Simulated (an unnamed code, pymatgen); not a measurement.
**Powder pattern of AlZn₂Cd**

```cif
data_sample
_cell_length_a 4.20176
_cell_length_b 9.63947
_cell_length_c 7.02022
_cell_angle_alpha 90.0000
_cell_angle_beta 90.0000
_cell_angle_gamma 90.0000
_space_group_name_H-M_alt 'Cmcm'
_space_group_IT_number 63
loop_
_space_group_symop_operation_xyz
  'x,y,z'
  '-x,-y,-z'
  '-x,-y,z+1/2'
  'x,y,-z+1/2'
  'x,-y,-z'
  '-x,y,z'
  '-x,y,-z+1/2'
  'x,-y,z+1/2'
  'x+1/2,y+1/2,z'
  '-x+1/2,-y+1/2,-z'
  '-x+1/2,-y+1/2,z+1/2'
  'x+1/2,y+1/2,-z+1/2'
  'x+1/2,-y+1/2,-z'
  '-x+1/2,y+1/2,z'
  '-x+1/2,y+1/2,-z+1/2'
  'x+1/2,-y+1/2,z+1/2'
loop_
_atom_site_label
_atom_site_type_symbol
_atom_site_fract_x
_atom_site_fract_y
_atom_site_fract_z
_atom_site_occupancy
  Cd1 Cd 0.500000 0.44382 0.750000 1
  Zn1 Zn 0.000000 0.37051 0.06450 1
  Al1 Al 0.000000 0.23533 0.750000 1
```

A made-up structure: cell and coordinates come from a r2SCAN relaxation of a made-up starting structure.

Predict the lines for Cu Kα (mean) X-rays, λ = 1.54184 Å, 5° to 60° (lines of intensity 0.5 or more), with no thermal factor.

```tsv
2θ (°)	d (Å)	I	hkl
18.408	4.8197	10.0	020
22.375	3.9734	0.8	021
23.091	3.8517	0.7	110
25.374	3.5101	3.4	002
26.393	3.3769	18.2	111
31.531	2.8374	8.9	022
34.573	2.5944	100.0	112
35.160	2.5524	37.8	130
37.314	2.4099	6.3	040
37.493	2.3988	66.4	131
39.538	2.2793	18.1	041
42.965	2.1051	35.2	023
43.055	2.1009	34.2	200
43.857	2.0643	1.1	132
45.347	1.9999	10.4	113
45.665	1.9867	14.1	042
47.193	1.9259	1.8	220
50.638	1.8027	0.9	202
52.113	1.7551	4.3	004
52.203	1.7523	2.7	150
53.096	1.7249	1.4	133
53.931	1.7001	1.6	151
54.334	1.6884	3.6	222
54.672	1.6788	4.7	043
55.741	1.6491	1.4	024
57.351	1.6066	0.6	060
57.725	1.5971	9.0	114
58.263	1.5836	3.2	240
58.909	1.5678	3.0	152
58.978	1.5661	6.2	061
59.874	1.5448	10.2	241
```

The strongest lines are 112 at 34.57°, 131 at 37.49° and 130 at 35.16°. These are simulated lines (pymatgen; kinematic powder X-ray diffraction, neutral independent atoms without anomalous dispersion, Lorentz-polarisation factor of an unpolarised beam without monochromator).

Intensity goes as |F|² × multiplicity × Lorentz-polarisation factor, with F = Σ f exp(−B s²) × Σ exp 2πi(hx + ky + lz) over the elements, s = sin θ/λ (f in electrons):

| hkl | s (Å⁻¹) | Cd: f·T × phase sum | Zn: f·T × phase sum | Al: f·T × phase sum | abs F | m | LP | I |
| --- | --- | --- | --- | --- | --- | --- | --- | --- |
| 112 | 0.193 | 39.39 × (-3.75) | 24.57 × (-3.79) | 9.28 × (-0.37) | 244.3 | 8 | 19.9 | 100.0 |
| 041 | 0.219 | 37.80 × (-3.95) | 23.59 × (-0.36) | 8.86 × (-1.44) | 170.5 | 4 | 14.8 | 18.1 |
| 131 | 0.208 | 38.45 × (-3.49) | 23.99 × (-2.03) | 9.03 × (-3.85) | 217.6 | 8 | 16.7 | 66.4 |

For 112, |F| is 62 % of what all atoms in phase would give; for 041 it is 45 %.

Measured cost of the runs behind these results (AlZn2Cd), all on 4 threads of Arm Neoverse V1, shared host:

| program | run | level | atoms | k-mesh | cutoff | wall time |
| --- | --- | --- | --- | --- | --- | --- |
| pymatgen | X-ray powder pattern | – | – | – | – | 1.4 s |
| unnamed code | cell relaxation | r2SCAN | 8 | 7×7×4 | 500 eV | 1.9 min |

[Logs are printed without paths, hosts, clocks, repeated set-up lines and the standing remarks that a program may print on its own settings, such as how far it seeks lower states.]

[A formula made up here can match a known compound.]
